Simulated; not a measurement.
```json
{"subject": "(InP)3(CuI)1 [001] superlattice, started as zinc blende: phonons and vibrational spectra", "lattice_ang": [[2.998, 2.998, -0.0], [-3.0168, 3.0168, -0.0], [0.0, -0.0, 12.5152]], "atoms": [["Cu", 0.5, 0.5, 0.6636], ["I", 0.0, 0.5, 0.8757], ["In", 1.0, 1.0, 0.0337], ["In", 0.5, 0.5, 0.2703], ["In", 0.0, 0.0, 0.5073], ["P", 0.5, 1.0, 0.1448], ["P", 0.0, 0.5, 0.3815], ["P", 0.5, 1.0, 0.6232]], "method": "DFT PBE, scalar-relativistic, plane waves, PAW", "program": "unnamed code", "settings_of_one_run": "cutoff 420 eV, 8×8×4 k-mesh, Methfessel-Paxton occupations, smearing width 0.2 eV", "cost": "4 runs, 8.8 min in all on 8 threads of Intel Xeon Platinum 8259CL at 2.50GHz (Skylake/Cascade Lake), shared host (the runs of this entry)", "notes": "The structure was built from a prototype and need not be the compound’s stable phase. With no gap, or one that is small against the smearing, the frequencies hang on the k mesh and the smearing, most of all near Kohn anomalies. A semilocal functional can close a gap that the real compound would have, so the metallic treatment may be an artefact of the level. An optical mode within 15 cm⁻¹ of zero is at the mercy of small errors in the force constants, and even its sign is uncertain. Spin-orbit coupling is left out, which can matter for the heavy elements here. The starting cell was built on a prototype and not taken from a measurement, so the phase need not exist. These are harmonic frequencies at zero temperature: anharmonic shifts, linewidths and thermal expansion are left out.", "results": {"space_group_after_relaxation_within_0p01_a": "Pmm2", "volume_per_atom": "28.3 Å³", "electronic_character": "no gap on this mesh", "highest_optical_mode_at_the_zone_centre_no_lo_to_term": "434 cm⁻¹", "lowest_optical_zone_centre_mode": "9.7 cm⁻¹", "imaginary_modes_at_gamma_the_only_wavevector_solved": "none"}}
```

[Logs are printed without paths, hosts, clocks, repeated set-up lines and the standing remarks that a program may print on its own settings, such as how far it seeks lower states.]

[Hosts, paths, dates, database ids (printed as entryN), source tags and the programs' standing remarks are cut or masked in the printed files.]
